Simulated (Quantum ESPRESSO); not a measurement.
# Ca2Si (Fm-3m): zone-centre phonons, part 2 of 4

Which modes does Ca2Si (Fm-3m) have at the zone centre?

Quantum ESPRESSO 7.5; DFT LDA, scalar-relativistic, plane waves, JTH PAW pseudopotentials.

So far. Step 2 (A first look): A gap of 0.50 eV opens on this mesh, so the crystal is taken as an insulator; the start stands at -2.7 GPa. Step 4 (Self-consistent run for the response): The cell stands at -0.01 GPa, close enough for phonons.

### 5. Zone-centre response

At q = 0 one unit cell holds all displacements; symmetry groups them into irreducible representations that are solved one by one. The response to a field gives ε∞ and the Born charges, which polar modes need.

Contents of ph.in:

```
phonons
 &inputph
    prefix='x',
    outdir='./tmp',
    fildyn='g.dyn',
    tr2_ph=1.0d-18,
    epsil=.true.,
 /
0.000000000000 0.000000000000 0.000000000000
```

On the command line:

```bash
> OMP_NUM_THREADS=1 mpirun -n 4 ph.x -nk 4 -in ph.in > ph.out
```

The log of the run:

```text
[banners, grids, parts of the stress and lines that vanish by symmetry left out]
[banner, memory and clock lines left out]
Program PHONON v.7.5

     ./tmp/x.save/

     file Ca.upf: wavefunction(s)  4S 3P 0P 3D 0D renormalized
     file Si.upf: wavefunction(s)  0S 0P renormalized

     IMPORTANT: XC functional enforced from input :
     Exchange-correlation= PW
                           (   1   4   0   0   0   0   0)
     Any further DFT definition will be discarded
     Please, verify this is what you really want

     G-vector sticks info

     Check: negative core charge=   -0.000002

     negative rho (up, down):  6.862E-03 0.000E+00
     Reading collected, re-writing distributed wavefunctions in ./tmp/

     Number and degeneracy of irreps per q-point
       N         xq(1)         xq(2)         xq(3)   N irreps
       1   0.000000000   0.000000000   0.000000000       3
        3   3   3

     Calculation of q =    0.0000000   0.0000000   0.0000000

     phonons

     bravais-lattice index     =            0
     lattice parameter (alat)  =       9.3555  a.u.
     unit-cell volume          =     579.0026 (a.u.)^3
     number of atoms/cell      =            3
     number of atomic types    =            2
     kinetic-energy cut-off    =      50.0000  Ry
     charge density cut-off    =     400.0000  Ry
     convergence threshold     =      1.0E-18
     beta                      =       0.7000
     number of iterations used =            4
     Exchange-correlation= PW
                           (   1   4   0   0   0   0   0)

     celldm(1)=    9.35546  celldm(2)=    0.00000  celldm(3)=    0.00000
     celldm(4)=    0.00000  celldm(5)=    0.00000  celldm(6)=    0.00000

     crystal axes: (cart. coord. in units of alat)
               a(1) = ( -0.7071  0.0000  0.7071 )
               a(2) = (  0.0000  0.7071  0.7071 )
               a(3) = ( -0.7071  0.7071  0.0000 )

     reciprocal axes: (cart. coord. in units 2 pi/alat)
               b(1) = ( -0.7071 -0.7071  0.7071 )
               b(2) = (  0.7071  0.7071  0.7071 )
               b(3) = ( -0.7071  0.7071 -0.7071 )

     Atoms inside the unit cell:

     Cartesian axes

     site n.  atom      mass           positions (alat units)
        1  Ca     40.0780   tau(    1) = (   -0.35355    0.35355    0.35355  )
        2  Ca     40.0780   tau(    2) = (   -1.06066    1.06066    1.06066  )
        3  Si     28.0850   tau(    3) = (    0.00000    0.00000    0.00000  )

     Computing dynamical matrix for
                    q = (   0.0000000   0.0000000   0.0000000 )

     49 Sym.Ops. (with q -> -q+G )

     G cutoff =  886.8100  (  78343 G-vectors)     FFT grid: ( 60, 60, 60)
     G cutoff =  443.4050  (  27581 G-vectors)  smooth grid: ( 45, 45, 45)
     number of k points=    29
                       cart. coord. in units 2pi/alat
        k(    1) = (   0.0000000   0.0000000   0.0000000), wk =   0.0039062
        k(    2) = (  -0.0883883   0.0883883  -0.0883883), wk =   0.0312500
        k(    3) = (  -0.1767767   0.1767767  -0.1767767), wk =   0.0312500
        [... further k-points left out ...]

     PseudoPot. # 1 for Ca read from file:
     ./pseudo/Ca.upf
     Pseudo is Projector augmented-wave + core cor, Zval = 10.0
     Shape of augmentation charge: SINC**2
     Using radial grid of 1017 points,  6 beta functions with:
                l(1) =   0
                l(2) =   0
                l(3) =   1
                l(4) =   1
                l(5) =   2
                l(6) =   2
     Q(r) pseudized with 0 coefficients

     PseudoPot. # 2 for Si read from file:
     ./pseudo/Si.upf
     Pseudo is Projector augmented-wave + core cor, Zval =  4.0
     Shape of augmentation charge: BESSEL
     Using radial grid of  988 points,  4 beta functions with:
                l(1) =   0
                l(2) =   0
                l(3) =   1
                l(4) =   1
     Q(r) pseudized with 0 coefficients

     Mode symmetry, O_h (m-3m)  point group:

     Electric field:
     Dielectric constant
     Born effective charges as d Force / d E

     Atomic displacements:
     There are    3 irreducible representations

     Representation     1      3 modes -  To be done

     Representation     2      3 modes -  To be done

     Representation     3      3 modes -  To be done

     Alpha used in Ewald sum =   2.8000

     negative rho (up, down):  6.862E-03 0.000E+00

     Electric Fields Calculation

      iter #   1   av.it.:   7.8
      thresh= 1.000E-02 alpha_mix =  0.700 |ddv_scf|^2 =  7.278E-07

      iter #   2   av.it.:  17.1
      thresh= 8.531E-05 alpha_mix =  0.700 |ddv_scf|^2 =  2.179E-07

      iter #   3   av.it.:  16.3
      thresh= 4.667E-05 alpha_mix =  0.700 |ddv_scf|^2 =  4.088E-10

      iter #   4   av.it.:  17.4
      thresh= 2.022E-06 alpha_mix =  0.700 |ddv_scf|^2 =  2.235E-11

      iter #   5   av.it.:  17.5
      thresh= 4.727E-07 alpha_mix =  0.700 |ddv_scf|^2 =  7.763E-13

      iter #   6   av.it.:  17.1
      thresh= 8.811E-08 alpha_mix =  0.700 |ddv_scf|^2 =  8.577E-15

      iter #   7   av.it.:  17.3
      thresh= 9.261E-09 alpha_mix =  0.700 |ddv_scf|^2 =  1.383E-16

      iter #   8   av.it.:  17.5
      thresh= 1.176E-09 alpha_mix =  0.700 |ddv_scf|^2 =  7.695E-19

     End of electric fields calculation

          Dielectric constant in cartesian axis

          (      15.245615930       0.000000000      -0.000000000 )
          (       0.000000000      15.245615930      -0.000000000 )
          (      -0.000000000       0.000000000      15.245615930 )

          Effective charges (d Force / dE) in cartesian axis without acoustic sum rule applied (asr)

           atom    1  Ca    Mean Z*:        1.96941
      Ex  (        1.96941        0.00000       -0.00000 )
      Ey  (       -0.00000        1.96941       -0.00000 )
      Ez  (       -0.00000        0.00000        1.96941 )
           atom    2  Ca    Mean Z*:        1.96941
      Ex  (        1.96941       -0.00000       -0.00000 )
      Ey  (       -0.00000        1.96941        0.00000 )
      Ez  (       -0.00000        0.00000        1.96941 )
           atom    3  Si    Mean Z*:       -3.96171
      Ex  (       -3.96171        0.00000       -0.00000 )
      Ey  (        0.00000       -3.96171       -0.00000 )
      Ez  (        0.00000       -0.00000       -3.96171 )

          Effective charges Sum: Mean:       -0.02289
             -0.02289       -0.00000       -0.00000
             -0.00000       -0.02289        0.00000
             -0.00000       -0.00000       -0.02289

          Effective charges (d Force / dE) in cartesian axis with asr applied:
           atom    1  Ca    Mean Z*:        1.97704
      E*x (        1.97704        0.00000        0.00000 )
      E*y (        0.00000        1.97704        0.00000 )
      E*z (        0.00000        0.00000        1.97704 )
           atom    2  Ca    Mean Z*:        1.97704
      E*x (        1.97704       -0.00000       -0.00000 )
      E*y (       -0.00000        1.97704        0.00000 )
      E*z (       -0.00000        0.00000        1.97704 )
           atom    3  Si    Mean Z*:       -3.95408
      E*x (       -3.95408        0.00000        0.00000 )
      E*y (        0.00000       -3.95408       -0.00000 )
      E*z (        0.00000       -0.00000       -3.95408 )

     Representation #   1 modes #   1   2   3

     Self-consistent Calculation

      iter #   1   av.it.:   7.9
      thresh= 1.000E-02 alpha_mix =  0.700 |ddv_scf|^2 =  4.094E-07

      iter #   2   av.it.:  16.5
      thresh= 6.399E-05 alpha_mix =  0.700 |ddv_scf|^2 =  1.027E-07

      iter #   3   av.it.:  16.7
      thresh= 3.205E-05 alpha_mix =  0.700 |ddv_scf|^2 =  4.942E-12

      iter #   4   av.it.:  18.2
      thresh= 2.223E-07 alpha_mix =  0.700 |ddv_scf|^2 =  1.345E-12

      iter #   5   av.it.:  17.2
      thresh= 1.160E-07 alpha_mix =  0.700 |ddv_scf|^2 =  8.206E-15

      iter #   6   av.it.:  17.6
      thresh= 9.059E-09 alpha_mix =  0.700 |ddv_scf|^2 =  1.649E-17

[...]
End of self-consistent calculation

     Convergence has been achieved

     Representation #   2 modes #   4   5   6

     Self-consistent Calculation

[...]
End of self-consistent calculation

     Convergence has been achieved

     Representation #   3 modes #   7   8   9

     Self-consistent Calculation

[...]
iter #   2   av.it.:  17.5
      thresh= 4.653E-05 alpha_mix =  0.700 |ddv_scf|^2 =  4.043E-08

      iter #   3   av.it.:  18.1
      thresh= 2.011E-05 alpha_mix =  0.700 |ddv_scf|^2 =  5.221E-10

      iter #   4   av.it.:  17.2
      thresh= 2.285E-06 alpha_mix =  0.700 |ddv_scf|^2 =  6.229E-12

      iter #   5   av.it.:  17.8
      thresh= 2.496E-07 alpha_mix =  0.700 |ddv_scf|^2 =  1.980E-14

      iter #   6   av.it.:  18.5
      thresh= 1.407E-08 alpha_mix =  0.700 |ddv_scf|^2 =  4.763E-16

      iter #   7   av.it.:  17.3
      thresh= 2.182E-09 alpha_mix =  0.700 |ddv_scf|^2 =  6.332E-18

      iter #   8   av.it.:  18.4
      thresh= 2.516E-10 alpha_mix =  0.700 |ddv_scf|^2 =  6.551E-20

     End of self-consistent calculation

     Convergence has been achieved

     Number of q in the star =    1
     List of q in the star:
          1   0.000000000   0.000000000   0.000000000

          Dielectric constant in cartesian axis

          (      15.245615930       0.000000000      -0.000000000 )
          (       0.000000000      15.245615930      -0.000000000 )
          (      -0.000000000       0.000000000      15.245615930 )

          Effective charges (d Force / dE) in cartesian axis without acoustic sum rule applied (asr)

           atom    1  Ca    Mean Z*:        1.96941
      Ex  (        1.96941        0.00000       -0.00000 )
      Ey  (       -0.00000        1.96941       -0.00000 )
      Ez  (       -0.00000        0.00000        1.96941 )
           atom    2  Ca    Mean Z*:        1.96941
      Ex  (        1.96941       -0.00000       -0.00000 )
      Ey  (       -0.00000        1.96941        0.00000 )
      Ez  (       -0.00000        0.00000        1.96941 )
           atom    3  Si    Mean Z*:       -3.96171
      Ex  (       -3.96171        0.00000       -0.00000 )
      Ey  (        0.00000       -3.96171       -0.00000 )
      Ez  (        0.00000       -0.00000       -3.96171 )

          Effective charges Sum: Mean:       -0.02289
             -0.02289       -0.00000       -0.00000
             -0.00000       -0.02289        0.00000
             -0.00000       -0.00000       -0.02289

          Effective charges (d Force / dE) in cartesian axis with asr applied:
           atom    1  Ca    Mean Z*:        1.97704
      E*x (        1.97704        0.00000        0.00000 )
      E*y (        0.00000        1.97704        0.00000 )
      E*z (        0.00000        0.00000        1.97704 )
           atom    2  Ca    Mean Z*:        1.97704
      E*x (        1.97704       -0.00000       -0.00000 )
      E*y (       -0.00000        1.97704        0.00000 )
      E*z (       -0.00000        0.00000        1.97704 )
           atom    3  Si    Mean Z*:       -3.95408
      E*x (       -3.95408        0.00000        0.00000 )
      E*y (        0.00000       -3.95408       -0.00000 )
      E*z (        0.00000       -0.00000       -3.95408 )

     Diagonalizing the dynamical matrix

     q = (    0.000000000   0.000000000   0.000000000 )

 **************************************************************************
     freq (    1) =       0.081466 [THz] =       2.717416 [cm-1]
     freq (    2) =       0.081466 [THz] =       2.717416 [cm-1]
     freq (    3) =       0.081466 [THz] =       2.717416 [cm-1]
     freq (    4) =       5.859161 [THz] =     195.440565 [cm-1]
     freq (    5) =       5.859161 [THz] =     195.440565 [cm-1]
     freq (    6) =       5.859161 [THz] =     195.440565 [cm-1]
     freq (    7) =       6.853206 [THz] =     228.598340 [cm-1]
     freq (    8) =       6.853206 [THz] =     228.598340 [cm-1]
     freq (    9) =       6.853206 [THz] =     228.598340 [cm-1]
 **************************************************************************

     Mode symmetry, O_h (m-3m)  point group:

     freq (   1-   3) =          2.7  [cm-1]   --> T_1u G_15  G_4- I
     freq (   4-   6) =        195.4  [cm-1]   --> T_2g G_25' G_5+ R
     freq (   7-   9) =        228.6  [cm-1]   --> T_1u G_15  G_4- I
```

The job ended after 8 min (4 MPI ranks of Arm Neoverse V1, shared host).

This step gave:

```yaml
miss_of_the_charge_sum_rule: 0.02289 e
largest_acoustic_frequency_at_the_zone_centre_before_the_sum_rule: 2.72 cm⁻¹
highest_optical_zone_centre_mode_no_lo_to_term: 228.6 cm⁻¹
lowest_optical_zone_centre_mode: 195.4 cm⁻¹
mean_high_frequency_dielectric_constant: 15.25
largest_born_charge_in_size_third_of_the_trace: 3.962 e
```

Born charge (rows field, columns displacement), before the sum rule (e), principal values of the symmetric part by kind of site:

```tsv
atom	atoms with these values	low	middle	high	mean
Ca1	2	1.97	1.97	1.97	1.97
Si3	1	-3.96	-3.96	-3.96	-3.96
```

In full for Si3:

```
-3.96  0.00  0.00
 0.00 -3.96  0.00
 0.00  0.00 -3.96
```

High-frequency dielectric tensor:

```
15.25  0.00  0.00
 0.00 15.25  0.00
 0.00  0.00 15.25
```

The acoustic modes at Γ come out as far as 2.7 cm⁻¹ from zero, where they should vanish, a small numerical error; the Born charges miss their sum rule by 0.023 e, which is fair.

### 6. Zone-centre analysis

A rigid shift of the crystal must cost nothing, but grids and finite bases break this; the acoustic sum rule is imposed before the matrix is diagonalised again. With Born charges the intensities follow, and the static dielectric tensor.

Contents of dynmat.in:

```
 &input
    fildyn='g.dyn',
    asr='simple',
    fileig='dynmat.eig',
    lperm=.true.,
 /
```

On the command line:

```bash
> dynmat.x -in dynmat.in > dynmat.out
```

The log of the run:

```text
[banner, memory and clock lines left out]
Program DYNMAT v.7.5

     Reading Dynamical Matrix from file g.dyn
     ...Force constants read
     ...epsilon and Z* read
     A direction for q was not specified:TO-LO splitting will be absent

     Polarizability (A^3 units)
     multiply by 0.173957 for Clausius-Mossotti correction
        97.264702    0.000000   -0.000000
         0.000000   97.264702    0.000000
        -0.000000   -0.000000   97.264702

     IR activities are in (D/A)^2/amu units

# mode   [cm-1]    [THz]      IR
    1     -0.00   -0.0000    0.0000
    2     -0.00   -0.0000    0.0000
    3      0.00    0.0000    0.0000
    4    195.42    5.8586    0.0000
    5    195.42    5.8586    0.0000
    6    195.42    5.8586    0.0000
    7    228.58    6.8528   17.3436
    8    228.58    6.8528   17.3436
    9    228.58    6.8528   17.3436

Electronic dielectric permittivity tensor (relative, adimensional)
        15.245616    0.000000   -0.000000
         0.000000   15.245616    0.000000
        -0.000000   -0.000000   15.245616

 ... with zone-center polar mode contributions
        23.496846    0.000000    0.000000
         0.000000   23.496846    0.000000
         0.000000    0.000000   23.496846

[end of the log left out, with the tail of the file of modes that dynmat.x writes under the same name]
```

Wall time 0.46 s (1 thread).

This step gave:

- mean static dielectric constant: 23.50

Unit eigenvectors of the mass-weighted matrix after the sum rule; no LO-TO term. Modes at Γ, with each element's share of the kinetic energy:

```tsv
mode	frequency (cm⁻¹)	symmetry	Ca %	Si %
1	0.0	acoustic	74	26
2	0.0	acoustic	74	26
3	0.0	acoustic	74	26
4	195.4	T2g	100	0
5	195.4	T2g	100	0
6	195.4	T2g	100	0
7	228.6	T1u	26	74
8	228.6	T1u	26	74
9	228.6	T1u	26	74
```

Displacements in mode 6 (195.4 cm⁻¹), the largest set to 1:
```
Ca1  0.00  1.00 -0.15
Ca2  0.00 -1.00  0.15
Si3  0.00  0.00  0.00
```

Displacements in mode 8 (228.6 cm⁻¹), the largest set to 1:
```
Ca1  0.00  0.00 -0.35
Ca2  0.00  0.00 -0.35
Si3  0.00  0.00  1.00
```

Degenerate modes summed, no LO-TO term. Lines of the infrared spectrum (strongest = 100):

```tsv
position (cm⁻¹)	lines merged	label	IR intensity, relative
195	3	T2g	0.0
229	3	T1u	100
```

Static dielectric tensor (ions relaxed, fixed cell):

```
23.50  0.00  0.00
 0.00 23.50  0.00
 0.00  0.00 23.50
```

The rule moves no optical mode by more than 0.1 cm⁻¹.

### 7. Modes along a direction of q (1 0 0)

A longitudinal polar mode sets up a macroscopic field that stiffens it; the term hangs on the direction from which q goes to zero.

Contents of dynmat.in:

```
 &input
    fildyn='g.dyn',
    asr='simple',
    fileig='dynmat.eig',
    q(1)=1.0,
    q(2)=0.0,
    q(3)=0.0,
 /
```

On the command line:

```bash
> dynmat.x -in dynmat.in > dynmat.out
```

The log of the run:

```text
[banner, memory and clock lines left out]
Program DYNMAT v.7.5

     Reading Dynamical Matrix from file g.dyn
     ...Force constants read
     ...epsilon and Z* read

     Polarizability (A^3 units)
     multiply by 0.173957 for Clausius-Mossotti correction
        97.264702    0.000000   -0.000000
         0.000000   97.264702    0.000000
        -0.000000   -0.000000   97.264702

     IR activities are in (D/A)^2/amu units

# mode   [cm-1]    [THz]      IR
    1     -0.00   -0.0000    0.0000
    2     -0.00   -0.0000    0.0000
    3      0.00    0.0000    0.0000
    4    195.42    5.8586    0.0000
    5    195.42    5.8586    0.0000
    6    195.42    5.8586    0.0000
    7    228.58    6.8528   17.3436
    8    228.58    6.8528   17.3436
    9    283.78    8.5074   17.3436

[end of the log left out, with the tail of the file of modes that dynmat.x writes under the same name]
```

Wall time 0.46 s (1 thread).

Read from the output:

```yaml
highest_mode_moved_by_the_lo_to_term: 283.8 cm⁻¹
```

Zone-centre frequencies as printed; negative means imaginary. Modes:

```tsv
mode	frequency (cm⁻¹)
1	0
2	0
3	0
4	195.4
5	195.4
6	195.4
7	228.6
8	228.6
9	283.8
```

The field moves one mode, from 229 to 284 cm⁻¹; the others stay.

### 8. Self-consistent run for the response, volume × 0.94

Bonds stiffen under compression, so frequencies follow the volume; the atoms are not relaxed anew.

Contents of scf.in:

```
 &control
    calculation='scf',
    prefix='x',
    outdir='./tmp',
    pseudo_dir='./pseudo',
    tprnfor=.true.,
    tstress=.true.,
 /
 &system
    ibrav=0,
    nat=3,
    ntyp=2,
    ecutwfc=50.0,
    ecutrho=400.0,
    occupations='fixed',
    nbnd=14,
 /
 &electrons
    conv_thr=1.0d-12,
    mixing_beta=0.7,
    electron_maxstep=100,
 /
ATOMIC_SPECIES
 Ca     40.0780  Ca.upf
 Si     28.0850  Si.upf
CELL_PARAMETERS angstrom
    -3.429208709    0.000000000    3.429208709
     0.000000000    3.429208709    3.429208709
    -3.429208709    3.429208709    0.000000000
ATOMIC_POSITIONS crystal
 Ca     0.250000000   0.250000000   0.250000000
 Ca     0.750000000   0.750000000   0.750000000
 Si     0.000000000   0.000000000   0.000000000
K_POINTS automatic
 8 8 8 0 0 0
```

On the command line:

```bash
> OMP_NUM_THREADS=1 mpirun -n 4 pw.x -nk 4 -in scf.in > scf.out
```

The log of the run:

```text
[banners, grids, parts of the stress and lines that vanish by symmetry left out]
[banner, memory and clock lines left out]
Program PWSCF v.7.5

[...]
kinetic-energy cutoff     =      50.0000  Ry
     charge density cutoff     =     400.0000  Ry
     scf convergence threshold =      1.0E-12
[...]
Exchange-correlation= SLA PW NOGX NOGC
                           (   1   4   0   0   0   0   0)
[...]
48 Sym. Ops., with inversion, found
[...]
number of k points=    29
[...]
c_bands:  4 eigenvalues not converged
     c_bands:  5 eigenvalues not converged
[...]
c_bands:  4 eigenvalues not converged
     c_bands:  2 eigenvalues not converged
[...]
End of self-consistent calculation
[...]
highest occupied, lowest unoccupied level (ev):     6.0682    6.3625
!    total energy              =    -305.13014151 Ry
[...]
convergence has been achieved in  13 iterations
[...]
atom    1 type  1   force =     0.00000000   -0.00000000    0.00000000
     atom    2 type  1   force =    -0.00000000   -0.00000000    0.00000000
     atom    3 type  2   force =     0.00000000   -0.00000000    0.00000000
     Total force =     0.000000     Total SCF correction =     0.000000
[...]
total   stress  (Ry/bohr**3)                   (kbar)     P=       29.18
[...]
XML data file, charge density, pseudopotentials, collected wavefunctions
```

Elapsed: 27 s, on 4 MPI ranks; 1.8 min of CPU time.

Numbers from this step:

| Item | Value |
| --- | --- |
| volume per atom | 26.88 Å³ |
| pressure | 2.918 GPa |
| gap on the k-mesh | 0.2943 eV |

(Part 2 of 4 ends here.)

[Host names and launcher messages were left out of these logs when they were recorded.]

[Logs are printed without paths, hosts, clocks, repeated set-up lines and the standing remarks that a program may print on its own settings, such as how far it seeks lower states.]

[Hosts, paths, dates, database ids (printed as entryN), source tags and the programs' standing remarks are cut or masked in the printed files.]
